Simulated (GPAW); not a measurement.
# NbSi2P4 monolayer: dipole along the normal against field, fitted and tested on a withheld row

System: NbSi2P4 monolayer, 4 P, 2 Si and 1 Nb in the cell. Cell as run: a = 3.530, b = 3.530, c = 27.517 Å, angles 90.0, 90.0, 120.0°, 7 atoms. From the study “Screening of a field by NbSi2P4 monolayer”.

Method: GPAW, PAW setups; layer in a repeated cell with vacuum, relaxation of atoms and in-plane cell; induced dipole against applied field (GPAW 26.7.0). Settings shared by all rows: cutoff 400 eV. One magnetic start was tried; another order may lie lower. The layer's cell and atoms come from the relaxation; spin-orbit coupling and temperature are left out.

Results; the value marked ? is withheld:

| field (V/Å) | dipole along the normal (e·Å) |
| --- | --- |
| -0.2 | ? |
| -0.1 | -0.0686 |
| -0.05 | -0.0343 |
| 0 | 0.0001 |
| 0.05 | 0.0343 |
| 0.1 | 0.0686 |
| 0.2 | 0.1372 |
| 0.3 | 0.2059 |

Q: What dipole along the normal should the row at field = -0.2 V/Å hold? Fit a suitable law to the other rows.

**Law.** In a weak field the induced dipole is proportional to the field, so the points should lie on a straight line whose intercept is the permanent dipole. In symbols, p = c0 + c1 F, with dipole along the normal in e·Å.

**Fit.** Least squares on 7 rows: the means are 0.0714286 for F and 0.0490286 for the value; the sums about the means are Sxx = 0.119286 and Sxy = 0.0818457. So c1 = Sxy/Sxx = 0.686132 and c0 = 0.0490286 − c1 × 0.0714286 = 1.9162e-5.

| field (V/Å) | computed | fit | computed − fit |
| --- | --- | --- | --- |
| -0.1 | -0.0686 | -0.06859 | -0.00001 |
| -0.05 | -0.0343 | -0.03429 | -0.00001 |
| 0 | 0.0001 | 0.00002 | 0.00008 |
| 0.05 | 0.0343 | 0.03433 | -0.00003 |
| 0.1 | 0.0686 | 0.06863 | -0.00003 |
| 0.2 | 0.1372 | 0.13725 | -0.00005 |
| 0.3 | 0.2059 | 0.20586 | 0.00004 |

The slope, 0.686 e Å²/V, is the response of the cell; times 14.40 eV Å it is a polarisability volume α of 9.88 Å³. Over the cell's area of 10.79 Å², 4πα/A = 11.5 Å, which in a slab model is d (1 − 1/ε).

**Prediction.** At field = -0.2 V/Å the law predicts -0.13721 e·Å. The computed value is -0.1372 e·Å, within one unit of its last digit of the prediction. The row lies beyond the fitted rows, so this is an extrapolation. The miss is of the size of the rounding of the printed values.

Measured cost of this study's runs, whether or not they are used above (GPAW, whole script, PBE, spin-polarised, NbSi2P4, 7 atoms, k-mesh 9×9, cutoff 400 eV): 8 runs, 2.5 to 11 min each, on 1 thread of Intel Xeon Platinum 8559C (Emerald Rapids), shared host.

[Hosts, paths, dates, database ids (printed as entryN), source tags and the programs' standing remarks are cut or masked in the printed files.]
